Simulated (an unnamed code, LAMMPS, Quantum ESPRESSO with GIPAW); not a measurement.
# Si4Al6Ca4O21: from melt to NMR spectrum, part 2 of 3

LAMMPS, the unnamed code and Quantum ESPRESSO with GIPAW; PBE.

So far: Melt and quench; DFT relaxation.

## (3) Electric field gradients

Quadrupolar couplings follow from the ground-state density, with its shape near the nuclei restored by PAW, so they come from a single point.

This step: DFT, PBE, plane waves, default PAW files, scalar-relativistic, field gradients, on the relaxed atoms.

Input file input.yaml:

```yaml
crystal:
  lattice:
    - [7.68449567, 0.0, 0.0]
    - [0.0, 7.68449567, 0.0]
    - [0.0, 0.0, 7.68449567]
  atoms:
    - { symbol: Si, position: [0.54885613, 0.64359339, 0.19522205] }
    - { symbol: Si, position: [0.99172326, 0.55039899, 0.9398144] }
[... 27 atom lines left out ...]
    - { symbol: O, position: [0.48819201, 0.79149487, 0.73683064] }
    - { symbol: O, position: [0.14043285, 0.50815463, 0.79519324] }
    - { symbol: O, position: [0.70773001, 0.58010044, 0.32414453] }
    - { symbol: O, position: [0.85927561, 0.70376259, 0.86878433] }
    - { symbol: O, position: [0.61971296, 0.83012343, 0.11070201] }
    - { symbol: O, position: [0.76052778, -0.00457033, 0.47157687] }
  symmetry: { detect: false }
kpoints:
  mp_grid: { grid: [2, 2, 2] }
scf:
  occupations: { method: fixed }
hamiltonian:
  xc: pbe
  pseudopotentials: { kind: paw, frozen_core: stored }
output:
  forces: true
  stress: true
  efg: { quadrupole_moments_barn: { Al: 0.1466, Ca: -0.0408, O: -0.02558 } }
```

On the command line:

```
> dft run input.yaml --threads 2 --pin off --max-ram 5120MiB --backend cpu --events-out ev --progress --plain --runs-dir out
```

The program printed:

```text
[... set-up, SCF cycles and energies left out ...]
--- PAW observables at the nuclei: V_zz in 10²¹ V/m², potentials from the cell's mean, atoms counted from 1 ---
  atom   1  Si V_zz =    +1.695486   η = 0.8575   by run symmetry: not_imposed
            electrostatic potential = -1356.767617 V   contact ρ = none
  atom   2  Si V_zz =    +2.333185   η = 0.3958   by run symmetry: not_imposed
            electrostatic potential = -1356.682243 V   contact ρ = none
  atom   3  Si V_zz =    -3.234753   η = 0.9784   by run symmetry: not_imposed
            electrostatic potential = -1356.446728 V   contact ρ = none
  atom   4  Si V_zz =    +1.801330   η = 0.7831   by run symmetry: not_imposed
            electrostatic potential = -1355.979747 V   contact ρ = none
  atom   5  Al V_zz =    -2.082012   η = 0.4572   by run symmetry: not_imposed   C_q = -7.3803 MHz
            electrostatic potential = -1228.269181 V   contact ρ = none
  atom   6  Al V_zz =    +2.319106   η = 0.8252   by run symmetry: not_imposed   C_q = +8.2207 MHz
            electrostatic potential = -1228.092773 V   contact ρ = none
  atom   7  Al V_zz =    -3.654268   η = 0.0959   by run symmetry: not_imposed   C_q = -12.9535 MHz
            electrostatic potential = -1227.158508 V   contact ρ = none
  atom   8  Al V_zz =    -3.073808   η = 0.8870   by run symmetry: not_imposed   C_q = -10.8959 MHz
            electrostatic potential = -1227.751621 V   contact ρ = none
  atom   9  Al V_zz =    +2.780380   η = 0.6519   by run symmetry: not_imposed   C_q = +9.8558 MHz
            electrostatic potential = -1226.930001 V   contact ρ = none
  atom  10  Al V_zz =    +3.164400   η = 0.9027   by run symmetry: not_imposed   C_q = +11.2171 MHz
            electrostatic potential = -1228.159047 V   contact ρ = none
  atom  11  Ca V_zz =    -5.139693   η = 0.7791   by run symmetry: not_imposed   C_q = +5.0705 MHz
            electrostatic potential = -2213.974518 V   contact ρ = none
  atom  12  Ca V_zz =    -5.172224   η = 0.6610   by run symmetry: not_imposed   C_q = +5.1026 MHz
            electrostatic potential = -2213.007467 V   contact ρ = none
  atom  13  Ca V_zz =    -3.151888   η = 0.9381   by run symmetry: not_imposed   C_q = +3.1095 MHz
            electrostatic potential = -2214.242735 V   contact ρ = none
  atom  14  Ca V_zz =    +3.958318   η = 0.4215   by run symmetry: not_imposed   C_q = -3.9050 MHz
            electrostatic potential = -2212.687695 V   contact ρ = none
  atom  15  O  V_zz =    -7.975812   η = 0.5370   by run symmetry: not_imposed   C_q = +4.9332 MHz
            electrostatic potential = -620.043419 V   contact ρ = none
  atom  16  O  V_zz =    +5.469015   η = 0.6025   by run symmetry: not_imposed   C_q = -3.3827 MHz
            electrostatic potential = -621.391554 V   contact ρ = none
  atom  17  O  V_zz =    +6.630682   η = 0.1916   by run symmetry: not_imposed   C_q = -4.1012 MHz
            electrostatic potential = -620.717106 V   contact ρ = none
  atom  18  O  V_zz =    -4.521280   η = 0.5965   by run symmetry: not_imposed   C_q = +2.7965 MHz
            electrostatic potential = -621.516732 V   contact ρ = none
  atom  19  O  V_zz =    +7.354245   η = 0.6819   by run symmetry: not_imposed   C_q = -4.5488 MHz
            electrostatic potential = -620.572924 V   contact ρ = none
  atom  20  O  V_zz =    -6.451351   η = 0.7473   by run symmetry: not_imposed   C_q = +3.9903 MHz
            electrostatic potential = -621.056392 V   contact ρ = none
  atom  21  O  V_zz =    +8.335832   η = 0.3594   by run symmetry: not_imposed   C_q = -5.1559 MHz
            electrostatic potential = -619.932143 V   contact ρ = none
  atom  22  O  V_zz =    +4.011413   η = 0.3083   by run symmetry: not_imposed   C_q = -2.4811 MHz
            electrostatic potential = -622.033579 V   contact ρ = none
  atom  23  O  V_zz =    +6.207983   η = 0.7117   by run symmetry: not_imposed   C_q = -3.8398 MHz
            electrostatic potential = -621.137245 V   contact ρ = none
  atom  24  O  V_zz =   +10.531801   η = 0.0666   by run symmetry: not_imposed   C_q = -6.5141 MHz
            electrostatic potential = -620.522595 V   contact ρ = none
  atom  25  O  V_zz =    +4.026419   η = 0.7384   by run symmetry: not_imposed   C_q = -2.4904 MHz
[...]
atom  26  O  V_zz =    +3.631869   η = 0.3459   by run symmetry: not_imposed   C_q = -2.2464 MHz
[...]
atom  27  O  V_zz =    -4.947451   η = 0.7213   by run symmetry: not_imposed   C_q = +3.0601 MHz
[...]
atom  28  O  V_zz =    -5.979838   η = 0.9926   by run symmetry: not_imposed   C_q = +3.6987 MHz
            electrostatic potential = -620.689859 V   contact ρ = none
  atom  29  O  V_zz =    +7.729803   η = 0.3916   by run symmetry: not_imposed   C_q = -4.7811 MHz
            electrostatic potential = -621.335242 V   contact ρ = none
  atom  30  O  V_zz =    +4.536052   η = 0.2899   by run symmetry: not_imposed   C_q = -2.8056 MHz
            electrostatic potential = -622.211055 V   contact ρ = none
  atom  31  O  V_zz =    +6.455778   η = 0.8187   by run symmetry: not_imposed   C_q = -3.9930 MHz
            electrostatic potential = -621.376494 V   contact ρ = none
  atom  32  O  V_zz =    +7.214455   η = 0.0319   by run symmetry: not_imposed   C_q = -4.4623 MHz
            electrostatic potential = -620.611175 V   contact ρ = none
  atom  33  O  V_zz =    +8.120246   η = 0.1581   by run symmetry: not_imposed   C_q = -5.0225 MHz
            electrostatic potential = -621.005598 V   contact ρ = none
  atom  34  O  V_zz =    +5.381611   η = 0.6541   by run symmetry: not_imposed   C_q = -3.3286 MHz
            electrostatic potential = -620.568181 V   contact ρ = none
  atom  35  O  V_zz =    +2.661216   η = 0.3569   by run symmetry: not_imposed   C_q = -1.6460 MHz
            electrostatic potential = -622.375704 V   contact ρ = none
```

Run time: 19 s. Hardware: 2 threads of Intel Xeon at 2.30GHz, shared host; peak memory 1.1 GiB.

The largest coupling is 13.0 MHz, on Al7 (Al[4]).

## (4) The SCF step for GIPAW

The magnetic response is built on the occupied wave functions of its own program, converged tightly since errors pass straight into the currents. One k-point at (¼, ¼, ¼) stands for the zone, which converges faster than Γ at the same cost.

A patched development version of Quantum ESPRESSO. The PAW files were made with ld1.x from the pslibrary 1.0.0 recipes, with GIPAW reconstruction switched on.

Input file scf.in:

```
&control
  calculation = 'scf'
  prefix = 'x'
  outdir = './tmp/'
  pseudo_dir = './'
/
&system
  ibrav = 0
  nat = 35
  ntyp = 4
  ecutwfc = 50
  ecutrho = 330
  nbnd = 100
  nosym = .true.
/
&electrons
  conv_thr = 1.0d-09
  mixing_beta = 0.7
  electron_maxstep = 100
/
ATOMIC_SPECIES
  Si 28.085 Si.pbe-n-kjpaw_psl.1.0.0-gipaw.UPF
  Al 26.982 Al.pbe-n-kjpaw_psl.1.0.0-gipaw.UPF
  Ca 40.078 Ca.pbe-spn-kjpaw_psl.1.0.0-gipaw.UPF
  O 15.999 O.pbe-n-kjpaw_psl.1.0.0-gipaw.UPF
CELL_PARAMETERS angstrom
  7.68449567 0.00000000 -0.00000000
  0.00000000 7.68449567 0.00000000
  -0.00000000 0.00000000 7.68449567
ATOMIC_POSITIONS crystal
  Si 0.54885613 0.64359339 0.19522205
  Si 0.99172326 0.55039899 0.93981440
  Si 0.11828791 0.15763310 0.25435594
  Si 0.81248036 0.17916775 0.01424826
  Al 0.21203265 0.30978278 0.68962853
  Al 0.45129157 0.29888124 0.01507340
  Al 0.66389566 0.83497802 0.87401113
  Al 0.87297466 0.47146233 0.43949906
  Al 0.19621892 0.53275022 0.33230136
  Al 0.84326439 0.13275842 0.63008580
  Ca 0.52889130 0.51000492 0.65345588
  Ca 0.50174344 0.02525998 0.33922877
  Ca 0.90863525 0.82773556 0.28009704
  Ca 0.19270282 0.83828110 0.65111639
  O 0.75823579 0.05567939 0.84434553
  O 0.17998759 -0.00305203 0.37350858
  O 0.28654285 0.23472634 0.15532576
  O 0.03210962 0.63903673 0.46986948
  O 1.01702297 0.32967772 0.32903899
  O 0.38105769 0.68489637 0.31806643
  O 0.97036787 0.07390572 0.11519168
  O 0.30547395 0.39517251 0.49346443
  O 0.50436097 0.51818838 0.03344819
  O 0.87632095 0.37014129 0.96222359
  O 0.77179389 0.35069716 0.59908375
  O 0.41022153 0.26150222 0.79803102
  O 0.06843513 0.13013563 0.68790547
  O 0.63153384 0.19412248 0.12266530
  O 0.08052380 0.60634566 0.12517416
  O 0.48819201 0.79149487 0.73683064
  O 0.14043285 0.50815463 0.79519324
  O 0.70773001 0.58010044 0.32414453
  O 0.85927561 0.70376259 0.86878433
  O 0.61971296 0.83012343 0.11070201
  O 0.76052778 -0.00457033 0.47157687
K_POINTS crystal
  1
  0.25 0.25 0.25 1
```

On the command line:

```
> mpirun -np 4 pw.x -in scf.in > scf.out
```

The program printed:

```text
WARNING: with nosym the typed k points are used as they stand, and they do not fill a uniform mesh. If they are an irreducible set, use K_POINTS automatic, or type the whole mesh

     bravais-lattice index     =            0
     lattice parameter (alat)  =      14.5216  a.u.
     unit-cell volume          =    3062.2646 (a.u.)^3
     number of atoms/cell      =           35
     number of atomic types    =            4
     number of electrons       =       200.00
     number of Kohn-Sham states=          100
     kinetic-energy cutoff     =      50.0000  Ry
     charge density cutoff     =     330.0000  Ry
     scf convergence threshold =      1.0E-09
     mixing beta               =       0.7000
     number of iterations used =            8  plain     mixing
     Exchange-correlation= SLA-PW-PBX-PBC
                           (   1   4   3   4   0   0   0)
[...]
Si                4.00    28.08500     Si( 1.00)
     Al                3.00    26.98200     Al( 1.00)
     Ca               10.00    40.07800     Ca( 1.00)
     O                 6.00    15.99900     O ( 1.00)

     No symmetry found
[...]
number of k points=     1
[...]
Dense  grid:   309619 G-vectors     FFT dimensions: (  90,  90,  90)

     Smooth grid:   146173 G-vectors     FFT dimensions: (  72,  72,  72)

     Check: negative core charge=   -0.000003

     Initial potential from superposition of free atoms

     starting charge     199.9646, renormalised to     200.0000
     Starting wfcs are  156 randomized atomic wfcs

     Self-consistent Calculation

     iteration #  1     ecut=    50.00 Ry     beta= 0.70
     Davidson diagonalization with overlap
     ethr =  1.00E-02,  avg # of iterations =  2.0

     total energy              =   -1829.70608945 Ry
     estimated scf accuracy    <      11.54845360 Ry

     iteration #  2     ecut=    50.00 Ry     beta= 0.70
     Davidson diagonalization with overlap
     ethr =  5.77E-03,  avg # of iterations =  7.0

     total energy              =   -1835.26982024 Ry
     estimated scf accuracy    <      10.36315907 Ry

     iteration #  3     ecut=    50.00 Ry     beta= 0.70
     Davidson diagonalization with overlap
     ethr =  5.18E-03,  avg # of iterations =  2.0

     total energy              =   -1834.37238507 Ry
     estimated scf accuracy    <       2.64588705 Ry

     iteration #  4     ecut=    50.00 Ry     beta= 0.70
     Davidson diagonalization with overlap
     ethr =  1.32E-03,  avg # of iterations =  8.0

     total energy              =   -1838.60129286 Ry
     estimated scf accuracy    <       4.18762361 Ry

     iteration #  5     ecut=    50.00 Ry     beta= 0.70
     Davidson diagonalization with overlap
     ethr =  1.32E-03,  avg # of iterations =  1.0

     total energy              =   -1838.35001760 Ry
     estimated scf accuracy    <       4.34708087 Ry

     iteration #  6     ecut=    50.00 Ry     beta= 0.70
     Davidson diagonalization with overlap
     ethr =  1.32E-03,  avg # of iterations =  1.0

     total energy              =   -1837.15015986 Ry
     estimated scf accuracy    <       3.90764626 Ry

[...]
total energy              =   -1837.29237425 Ry
[...]
iteration # 39     ecut=    50.00 Ry     beta= 0.70
     Davidson diagonalization with overlap
     ethr =  1.63E-12,  avg # of iterations =  9.0

     total energy              =   -1837.29237425 Ry
     estimated scf accuracy    <          4.0E-09 Ry

     iteration # 40     ecut=    50.00 Ry     beta= 0.70
     Davidson diagonalization with overlap
     ethr =  1.63E-12,  avg # of iterations =  1.0

     total energy              =   -1837.29237425 Ry
     estimated scf accuracy    <          3.2E-09 Ry

     iteration # 41     ecut=    50.00 Ry     beta= 0.70
     Davidson diagonalization with overlap
     ethr =  1.62E-12,  avg # of iterations =  5.0

     End of self-consistent calculation
     [one-electron energies left out]

!    total energy              =   -1837.29237425 Ry
     total all-electron energy =    -13842.401189 Ry
     estimated scf accuracy    <          4.7E-10 Ry

     The total energy is the sum of the following terms:
     one-electron contribution =    -428.81744258 Ry
     hartree contribution      =     327.84174830 Ry
     xc contribution           =    -249.31174816 Ry
     ewald contribution        =    -695.55139905 Ry
     one-center paw contrib.   =    -791.45353276 Ry

     convergence has been achieved in  41 iterations
[...]
JOB DONE.
```

(Part 2 of 3 ends here.)

[Banner, clock, file and message-heading lines were taken out of the pw.x and gipaw.x logs.]

[Logs are printed without paths, hosts, clocks, repeated set-up lines and the standing remarks that a program may print on its own settings, such as how far it seeks lower states.]

[Hosts, paths, dates, database ids (printed as entryN), source tags and the programs' standing remarks are cut or masked in the printed files.]

[Where a shifted k mesh is named, it is that of the shielding runs; field gradients and relaxations by the unnamed code can have run on the unshifted mesh.]

[This study's Quantum ESPRESSO runs used a patched development version (8.0dev).]
